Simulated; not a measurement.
# Simulated STM of Al(110)-(1x2)-In, longbridge site, part 3 of 3

Aim: Tersoff-Hamann images and vacuum spectra of Al(110)-(1x2)-In, longbridge site.

Plane-wave DFT, PBEsol, built-in PAW (the session's first sound run).

So far, work function, upper face (eV): step 2 (relaxing the slab) 3.95; step 3 (band densities for the images) 3.90.

## 4. Another functional: hamiltonian.xc = "r2scan"

This step: plane-wave DFT, r2SCAN, built-in PAW; Tersoff-Hamann images, but for the change named below.

The geometry is kept and the functional is r2SCAN; other changes against the main runs: but for the change named below files and cutoff 420 → 500.

The input, input.yaml:

```yaml
crystal:
  lattice:
    - [8.1, 0.0, 0.0]
    - [0.0, 2.8637824638, 0.0]
    - [0.0, 0.0, 24.486243693]
  atoms:
    - { symbol: Al, position: [0.0, 0.0, 0.3471336848] }
    - { symbol: Al, position: [0.5, 0.0, 0.3471336848] }
    - { symbol: Al, position: [0.25, 0.5, 0.4056110589] }
    - { symbol: Al, position: [0.75, 0.5, 0.4056110589] }
    - { symbol: Al, position: [0.0047878279, 0.0, 0.4634991172] }
    - { symbol: Al, position: [0.4952121721, 0.0, 0.4634991172] }
    - { symbol: Al, position: [0.25, 0.5, 0.5258702759] }
    - { symbol: Al, position: [0.75, 0.5, 0.5202784405] }
    - { symbol: Al, position: [-0.017582635, 0.0, 0.5780543367] }
    - { symbol: Al, position: [0.517582635, 0.0, 0.5780543367] }
    - { symbol: In, position: [0.25, 0.0, 0.6523101669] }
kpoints:
  mp_grid: { grid: [8, 20, 1] }
hamiltonian:
  xc: r2scan
scf:
  occupations: { method: fermi_dirac, width: 0.05 }
  convergence: { dr2_threshold: 1.0e-09 }
  n_extra_bands: 23
efield:
  axis: 3
  dipole_correction: true
  ramp_position: 0.97
  ramp_width: 0.06
output:
  band_densities: [{ e_range: [-0.5, 0] }, { e_range: [0, 0.5] }]
  write_potential: true
  write_density: true
  volumetric_format: npy
```

Command:

```
$ dft run input.yaml --threads 2 --pin off --max-ram 3072MiB --backend cpu --events-out ev --progress --plain --runs-dir out
```

Numbers of over 12 decimals in the logs are rounded to 6 here.

What it wrote:

```text
[...]
Crystal: 11 atoms, lattice volume = 567.999 Å³
Basis set: ecut = 500 eV, 14487 PW (Γ), exchange–correlation on 240×96×720 points (64 copies of the dense FFT grid, shifted against one another)
Bands: 45, of which v1, the nominal top of the filled ones, is band 22 counted from 1 (21 counted from 0)
Symmetry: 4 space group operations
[...]
k-points: 55 of 160
[...]
SCF iter   1: F=—  HF=-11012.600226 eV  |F-HF|=—  |Δ(HF+E_count)|=         —  Δρ=2.72e-3  dr2=8.41e-2  dr2_τ=3.63e-2  ethr=1.77e-3  p=0.022 e·Å  D=7.10e-3 V/Å  ΔV_dip=-0.17 eV  dr2_dipole=1.30e-2  V_vac-E_F(+/−)=3.80/3.98 eV  ⟨swp⟩=8.4  Hψ=13952  notcnv=0  defer=496
[...]
SCF iter  11: F=-11012.668856 eV  HF=-11012.668856 eV  |F-HF|=2.18e-11  |Δ(HF+E_count)|=  1.71e-10  Δρ=2.43e-8  dr2=7.77e-12  dr2_τ=1.01e-13  ethr=1.00e-12  p=0.021 e·Å  D=6.53e-3 V/Å  ΔV_dip=-0.16 eV  dr2_dipole=1.36e-12  V_vac-E_F(+/−)=3.90/4.06 eV  ⟨swp⟩=3.7  Hψ=7316  notcnv=0
SCF 1 converged in 11 iterations: F = -11012.668856 eV  dr2 = 7.77e-12
[...]
SCF converged after 11 iterations
an eigenvalue changed by more than its tolerance at an iteration that met the thresholds in force, so the SCF went on 1 time: the last check found none over its tolerance
Free energy (F): -11012.668856 eV
[...]
Internal energy: -11012.624228 eV  (E = F + TS)
E sigma→0 (E₀):  -11012.646542 eV
Entropy (-TS):   -0.044628 eV (-4.057 meV/atom)
Fermi energy:    0.187108 eV
Dipole field:    D = 0.006533 V/Å  (p = 0.020508 e·Å, saw-weighted, corrected)
Work function:   Φ+ = 3.8976 eV   Φ− = 4.0575 eV
[...]
--- Band table (eV; the first three rows and the last of 55) ---
  k-point 0: bands = [... 18 lower, -0.8449, -0.8235, -0.4902, -0.2502, 0.1735, 0.8794, 1.8035, 2.3596, ... 19 higher]
  k-point 1: bands = [... 18 lower, -0.8011, -0.7792, -0.4472, -0.2019, 0.2190, 0.9224, 1.8471, 2.4033, ... 19 higher]
  k-point 2: bands = [... 18 lower, -0.6727, -0.6464, -0.3198, -0.0585, 0.3542, 1.0490, 1.9770, 2.5315, ... 19 higher]
  k-point 54: bands = [... 18 lower, -1.1903, -0.9656, -0.8420, -0.2365, -0.0379, 0.0173, 0.2918, 0.9235, ... 19 higher]
--- Band densities, each state counted as filled ---
  window                                       electrons  max residual (eV)  cut levels
  e_range: [-0.5, 0]                            2.537500             1.9e-6           0
  e_range: [0, 0.5]                             2.650000             8.5e-6           0
```

It took 7 min on 2 threads of Arm Neoverse N1, shared host; peak memory 2.9 GiB; 14 min of CPU time.

This step gave:

```yaml
energy_at_zero_smearing: -11012.6465 eV
work_function_upper_face: 3.898 eV
work_function_lower_face: 4.058 eV
dipole_along_the_normal: 0.02051 e·Å
decay_constant_at_minus_0p5_v: 1.127 Å⁻¹
decay_constant_at_plus_0p5_v: 1.038 Å⁻¹
step_between_the_vacuum_levels: -0.1600 eV
```

The work function comes to 3.90 eV, -0.00 eV from the first level.

## 5. Another functional: hamiltonian.xc = "lda"

This step: plane-wave DFT, LDA, built-in PAW; Tersoff-Hamann images, but for the change named below.

The geometry is kept and the functional is LDA; other changes against the main runs: but for the change named below files.

input.yaml, as its differences from that of step 4:

```diff
@@ -20,3 +20,3 @@
 hamiltonian:
-  xc: r2scan
+  xc: lda
 scf:
```

What it wrote:

```text
[...]
Crystal: 11 atoms, lattice volume = 567.999 Å³
Basis set: ecut = 420 eV, 11143 PW (Γ)
Bands: 45, of which v1, the nominal top of the filled ones, is band 22 counted from 1 (21 counted from 0)
Symmetry: 4 space group operations
[...]
k-points: 55 of 160
[...]
SCF iter   1: F=—  HF=-10582.536665 eV  |F-HF|=—  |Δ(HF+E_count)|=         —  Δρ=2.67e-3  dr2=7.13e-2  ethr=1.77e-3  p=0.022 e·Å  D=7.10e-3 V/Å  ΔV_dip=-0.17 eV  dr2_dipole=1.57e-2  V_vac-E_F(+/−)=4.05/4.22 eV  ⟨swp⟩=8.4  Hψ=13916  notcnv=0  defer=480
[...]
SCF iter   9: F=-10582.520931 eV  HF=-10582.520931 eV  |F-HF|=1.40e-10  |Δ(HF+E_count)|=  9.60e-10  Δρ=9.84e-8  dr2=9.10e-11  ethr=2.33e-12  p=0.012 e·Å  D=3.78e-3 V/Å  ΔV_dip=-0.09 eV  dr2_dipole=7.25e-12  V_vac-E_F(+/−)=4.08/4.17 eV  ⟨swp⟩=21.7  Hψ=15645  notcnv=0
SCF 1 converged in 9 iterations: F = -10582.520931 eV  dr2 = 9.10e-11
[...]
SCF converged after 9 iterations
Free energy (F): -10582.520931 eV
[...]
Internal energy: -10582.474954 eV  (E = F + TS)
E sigma→0 (E₀):  -10582.497943 eV
Entropy (-TS):   -0.045977 eV (-4.180 meV/atom)
Fermi energy:    0.006016 eV
Dipole field:    D = 0.003776 V/Å  (p = 0.011853 e·Å, saw-weighted, corrected)
Work function:   Φ+ = 4.0811 eV   Φ− = 4.1736 eV
[...]
--- Band table (eV; the first three rows and the last of 55) ---
  k-point 0: bands = [... 18 lower, -1.0608, -0.8636, -0.5705, -0.4189, 0.0144, 0.6203, 1.5853, 1.9630, ... 19 higher]
  k-point 1: bands = [... 18 lower, -1.0182, -0.8223, -0.5295, -0.3732, 0.0574, 0.6620, 1.6259, 2.0051, ... 19 higher]
  k-point 2: bands = [... 18 lower, -0.8916, -0.6983, -0.4076, -0.2368, 0.1853, 0.7861, 1.7470, 2.1293, ... 19 higher]
  k-point 54: bands = [... 18 lower, -1.2689, -1.0797, -1.0495, -0.3782, -0.2855, -0.2185, 0.0913, 0.5756, ... 19 higher]
--- Band densities, each state counted as filled ---
  window                                       electrons  max residual (eV)  cut levels
  e_range: [-0.5, 0]                            2.825000             7.9e-6           0
  e_range: [0, 0.5]                             2.612500             6.1e-5           0
```

Elapsed: 2.8 min, on 2 threads; peak memory 1.8 GiB; 5.7 min of CPU time.

Numbers from this step:

```
energy at zero smearing        : -10582.4979 eV
work function, upper face      : 4.081 eV
work function, lower face      : 4.174 eV
dipole along the normal        : 0.01185 e·Å
decay constant at -0.5 V       : 1.125 Å⁻¹
decay constant at +0.5 V       : 1.039 Å⁻¹
step between the vacuum levels : -0.09246 eV
```

The work function comes to 4.08 eV, +0.18 eV from the first level.

## 6. Varying the input

This step: plane-wave DFT, PBEsol, built-in PAW; Tersoff-Hamann images.

A run with a changed input: it repeats the earlier run that gave the images with kpoints.mp_grid.grid from [8, 20, 1] to [2, 5, 1]; its output block differs too.

input.yaml, as its differences from that of step 5:

```diff
@@ -18,5 +18,5 @@
 kpoints:
-  mp_grid: { grid: [8, 20, 1] }
+  mp_grid: { grid: [2, 5, 1] }
 hamiltonian:
-  xc: lda
+  xc: pbesol
 scf:
```

What it wrote:

```text
[...]
Crystal: 11 atoms, lattice volume = 567.999 Å³
Basis set: ecut = 420 eV, 11143 PW (Γ)
Bands: 45, of which v1, the nominal top of the filled ones, is band 22 counted from 1 (21 counted from 0)
Symmetry: 4 space group operations
[...]
k-points: 6 of 10
[...]
SCF iter   1: F=—  HF=-10767.468712 eV  |F-HF|=—  |Δ(HF+E_count)|=         —  Δρ=2.27e-3  dr2=2.13e-1  ethr=1.77e-3  p=0.022 e·Å  D=7.10e-3 V/Å  ΔV_dip=-0.17 eV  dr2_dipole=1.90e-2  V_vac-E_F(+/−)=3.85/4.02 eV  ⟨swp⟩=8.7  Hψ=1551  notcnv=0  defer=46
[...]
SCF iter  11: F=-10767.442546 eV  HF=-10767.442546 eV  |F-HF|=1.20e-10  |Δ(HF+E_count)|=  7.04e-10  Δρ=8.93e-8  dr2=1.54e-10  ethr=2.33e-12  p=0.026 e·Å  D=8.39e-3 V/Å  ΔV_dip=-0.21 eV  dr2_dipole=1.40e-11  V_vac-E_F(+/−)=3.88/4.08 eV  ⟨swp⟩=2.7  Hψ=561  notcnv=0
SCF 1 converged in 11 iterations: F = -10767.442546 eV  dr2 = 1.54e-10
[...]
SCF converged after 11 iterations
Free energy (F): -10767.442546 eV
[...]
Internal energy: -10767.384876 eV  (E = F + TS)
E sigma→0 (E₀):  -10767.413711 eV
Entropy (-TS):   -0.057670 eV (-5.243 meV/atom)
Fermi energy:    0.163648 eV
Dipole field:    D = 0.008391 V/Å  (p = 0.026340 e·Å, saw-weighted, corrected)
Work function:   Φ+ = 3.8781 eV   Φ− = 4.0835 eV
[...]
--- Band table (eV; the first three rows and the last of 6) ---
  k-point 0: bands = [... 18 lower, -0.9723, -0.7446, -0.4644, -0.2870, 0.1348, 0.7498, 1.7166, 2.1210, ... 19 higher]
  k-point 1: bands = [... 18 lower, -0.3916, -0.0846, 0.1090, 0.4055, 0.7924, 0.9586, 1.3403, 2.2225, ... 19 higher]
  k-point 2: bands = [... 18 lower, -0.6866, -0.6848, -0.4222, -0.0031, 0.1411, 0.2223, 0.4407, 1.3513, ... 19 higher]
  k-point 5: bands = [... 18 lower, -1.1591, -1.0122, -0.2041, -0.0934, 0.3564, 0.4431, 0.6725, 0.7193, ... 19 higher]
--- Band densities, each state counted as filled ---
  window                                       electrons  max residual (eV)  cut levels
  e_range: [-0.5, 0]                            3.000000             4.4e-6           0
  e_range: [0, 0.5]                             2.600000             9.2e-5           0
```

Run time: 20 s. Hardware: 2 threads; peak memory 0.72 GiB; 38 s of CPU time.

```
                      quantity  this run  earlier run  difference
work function, upper face (eV)     3.878        3.900      -0.022
work function, lower face (eV)     4.084        4.059       0.025
 dipole along the normal (e·Å)   0.02634      0.02038      0.0060
decay constant at -0.5 V (Å⁻¹)     1.089        1.099     -0.0093
decay constant at +0.5 V (Å⁻¹)     1.045        1.008       0.036
```

What moves beyond 0.01 in its unit (for the dipole 0.5 % and 5e-5 e·Å): dipole along the normal (+0.00596 e·Å), decay constant at +0.5 V (+0.0363 Å⁻¹), work function, lower face (+0.0247 eV) and work function, upper face (-0.0218 eV).

The change shows in the results, which are not taken further.

## 7. The same run with other settings

This step: plane-wave DFT, PBEsol, built-in PAW; Tersoff-Hamann images, but for the change named below.

Another changed input: it repeats the earlier run that gave the images with basis.ecutwfc to 29.4 Ry and hamiltonian.pseudopotentials to kind: paw, source: dft; its output block differs too.

input.yaml, as its differences from that of step 6:

```diff
@@ -18,5 +18,6 @@
 kpoints:
-  mp_grid: { grid: [2, 5, 1] }
+  mp_grid: { grid: [8, 20, 1] }
 hamiltonian:
   xc: pbesol
+  pseudopotentials: { kind: paw, source: dft }
 scf:
@@ -35 +36,3 @@
   volumetric_format: npy
+basis:
+  ecutwfc: "29.4 Ry"
```

What it wrote:

```text
Warning: basis.ecutwfc = 400.007378 eV is below the records' recommended 900 eV, and the density's cutoff is lower with it unless basis.ecutrho_ratio is high enough to keep the records' density cutoff: compare with a run at a higher cutoff
Warning: basis.ecutrho_ratio 4 (ecutrho = 1600.029511 eV, dense FFT grid 54×20×160): the grid does not resolve the core-correction charge of Al (measure 0.19 e/Å^2.5); warned from 0.08. The energy and each atom's force then go with where the atoms sit on the grid: [figures from the program's tests cut] If this deck is also warned that a cutoff or its ratio is below what is recommended, mend that before anything below [...]
[...]
Crystal: 11 atoms, lattice volume = 567.999 Å³
Basis set: ecut = 400.007378 eV, 10301 PW (Γ)
Bands: 89, of which v1, the nominal top of the filled ones, is band 66 counted from 1 (65 counted from 0)
Symmetry: 4 space group operations
[...]
k-points: 55 of 160
[...]
SCF iter   1: F=—  HF=-33032.657846 eV  |F-HF|=—  |Δ(HF+E_count)|=         —  Δρ=4.28e-2  dr2=1.96e1  ethr=3.10e-3  p=-0.000 e·Å  D=-1.19e-6 V/Å  ΔV_dip=0.00 eV  dr2_dipole=1.95e-1  V_vac-E_F(+/−)=6.27/6.27 eV  ⟨swp⟩=8.4  Hψ=22268  notcnv=0  defer=359
[...]
SCF iter  11: F=-33028.990589 eV  HF=-33028.990589 eV  |F-HF|=1.82e-10  |Δ(HF+E_count)|=  1.96e-10  Δρ=1.10e-7  dr2=6.82e-11  ethr=1.00e-12  p=0.020 e·Å  D=6.51e-3 V/Å  ΔV_dip=-0.16 eV  dr2_dipole=1.63e-11  V_vac-E_F(+/−)=3.96/4.12 eV  ⟨swp⟩=16.6  Hψ=22364  notcnv=0
WARN: efield: at this solve's end the planar-averaged density reaches 2.97e-5 e/Å³ inside the ramp window [0.9292, 0.0708] (bound 1e-5 e/Å³), and -1.07e-5 e/Å³ on another of its planes; by the running means of the window's planes the mean density over a ramp is at most 1.33e-5 e/Å³, which is held to the bound (the quickstart, § The vacuum guard, A window that rings); the window's nearer edge stands 6.77 Å from this s [...]
SCF 1 converged in 11 iterations: F = -33028.990589 eV  dr2 = 6.82e-11
[...]
SCF converged after 11 iterations
Free energy (F): -33028.990589 eV
[...]
Internal energy: -33028.944970 eV  (E = F + TS)
E sigma→0 (E₀):  -33028.967780 eV
Entropy (-TS):   -0.045618 eV (-4.147 meV/atom)
Fermi energy:    0.817152 eV
Dipole field:    D = 0.006517 V/Å  (p = 0.020457 e·Å, saw-weighted, corrected)
Work function:   Φ+ = 3.9624 eV   Φ− = 4.1223 eV
[...]
Vacuum region:   at the solve's end the planar-averaged density reaches 2.97e-5 e/Å³ inside the ramp window [0.9292, 0.0708] (bound 1e-5 e/Å³), and -1.07e-5 e/Å³ on another of its planes; by the running means of the window's planes the mean density over a ramp is at most 1.33e-5 e/Å³, which is held to the bound (the quickstart, § The vacuum guard, A window that rings)
[...]
--- Band table (eV; the first three rows and the last of 55) ---
  k-point 0: bands = [... 62 lower, -0.2350, -0.0682, 0.2252, 0.3936, 0.8243, 1.4335, 2.3952, 2.8073, ... 19 higher]
  k-point 1: bands = [... 62 lower, -0.1926, -0.0278, 0.2664, 0.4391, 0.8669, 1.4750, 2.4361, 2.8493, ... 19 higher]
  k-point 2: bands = [... 62 lower, -0.0672, 0.0976, 0.3887, 0.5753, 0.9950, 1.5985, 2.5580, 2.9733, ... 19 higher]
  k-point 54: bands = [... 62 lower, -0.4698, -0.2748, -0.2256, 0.4299, 0.5653, 0.5990, 0.9090, 1.4141, ... 19 higher]
--- Band densities, each state counted as filled ---
  window                                       electrons  max residual (eV)  cut levels
  e_range: [-0.5, 0]                            2.800000             5.2e-6           0
  e_range: [0, 0.5]                             2.637500             6.5e-5           0
```

It took 5.6 min on 2 threads; peak memory 2.6 GiB.

Numbers from this step:

- energy at zero smearing: -33028.9678 eV
- work function, upper face: 3.962 eV
- work function, lower face: 4.122 eV
- dipole along the normal: 0.02046 e·Å
- decay constant at -0.5 V: 1.088 Å⁻¹
- decay constant at +0.5 V: 0.9962 Å⁻¹
- step between the vacuum levels: -0.1599 eV

```
                      quantity  this run  earlier run  difference
work function, upper face (eV)     3.962        3.900       0.063
work function, lower face (eV)     4.122        4.059       0.064
 dipole along the normal (e·Å)   0.02046      0.02038      8.2e-5
decay constant at -0.5 V (Å⁻¹)     1.088        1.099      -0.011
decay constant at +0.5 V (Å⁻¹)    0.9962        1.008      -0.012
```

What moves beyond 0.01 in its unit (for the dipole 0.5 % and 5e-5 e·Å): work function, lower face (+0.0635 eV), work function, upper face (+0.0625 eV), decay constant at +0.5 V (-0.0122 Å⁻¹) and decay constant at -0.5 V (-0.0112 Å⁻¹).

## 8. Results

* work function: 3.90 eV
* filled states, sample bias -0.1 V, setpoint the mean density at 4 Å: corrugation 1.5 Å, highest over In
* filled states, sample bias -0.5 V, setpoint the mean density at 4 Å: corrugation 1.6 Å, highest over In
* filled states, sample bias -1 V, setpoint the mean density at 4 Å: corrugation 1.5 Å, highest over In
* empty states, sample bias +0.1 V, setpoint the mean density at 4 Å: corrugation 1.5 Å, highest over In
* empty states, sample bias +0.5 V, setpoint the mean density at 4 Å: corrugation 1.8 Å, highest over In
* empty states, sample bias +1 V, setpoint the mean density at 4 Å: corrugation 1.7 Å, highest over In

**Reading.** The bright spots lie over In in the filled states and over In in the empty states, with corrugations from 1.5 to 1.8 Å. Between 3 and 5 Å the density falls as exp(−2κz) with κ from 1.01 to 1.13 Å⁻¹, so the current drops by a factor of 7.5 to 9.5 per ångström. Windows of 0.1 eV or less hold few states of the mesh, so their images are sensitive to sampling. The Tersoff-Hamann model takes an s-wave tip and leaves out forces between tip and sample. Images nearer than 3 Å are at the edge of what it can describe. The in-plane cell was held at the value typed in, not relaxed. Spin-orbit coupling is left out, which matters for the bands of elements this heavy.

[Logs are printed without paths, hosts, clocks, repeated set-up lines and the standing remarks that a program may print on its own settings, such as how far it seeks lower states.]

[Hosts, paths, dates, database ids (printed as entryN), source tags and the programs' standing remarks are cut or masked in the printed files.]
